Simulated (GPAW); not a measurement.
STM contrast on a 7-layer slab of Re(0001). The cell holds 7 atoms: 7 Re. Its edges and angles: a = 2.760 Å, b = 2.760 Å, c = 29.372 Å, α = 90.0°, β = 90.0°, γ = 60.0°. Vacuum lies along c. The calculation used GPAW, PAW setups; slab in vacuum (and 1 further level or step) in GPAW 26.7.0, with mode pw, cutoff 400 eV, PBE, k mesh (13, 13), fermi-dirac smearing, smearing width 0.1 eV, nbands 160, dipole on, probe 5.8 Å, height 4 Å, STM (-2, -1, 1.5) V in one of its runs. The work function, upper and lower face is 4.927 and 5.014 eV. The dipole along the normal is 0.00316 e Å, the corrugation at -2 V is 0.0142 Å and the corrugation at -1 V is 0.0116 Å. The corrugation at 1.5 V is 0.0149 Å. It took 3 runs, 59 min in all on 1 thread of Arm Neoverse V2, shared host (the runs of this entry). In GPAW's constant-current maps the tip height varies by under 0.05 Å at every bias shown (0.015 Å at most), which is near the numerical ripple of the maps: an s-wave tip would see an almost flat surface. Negative sample bias images filled states, positive bias empty ones. The two faces differ by 0.087 eV, the step that the slab's dipole makes (e p/(ε0 A) gives 0.087 eV), so the dipole layer is needed. The lowest atoms were held at bulk positions, which alone makes the faces unlike. The images are of Tersoff-Hamann type: an s-wave tip, no tip-sample forces, heights closer than in a microscope. The in-plane lattice was kept as typed, which isn't the functional's own and leaves some strain; spin-orbit coupling and temperature are left out.

[Hosts, paths, dates, database ids (printed as entryN), source tags and the programs' standing remarks are cut or masked in the printed files.]
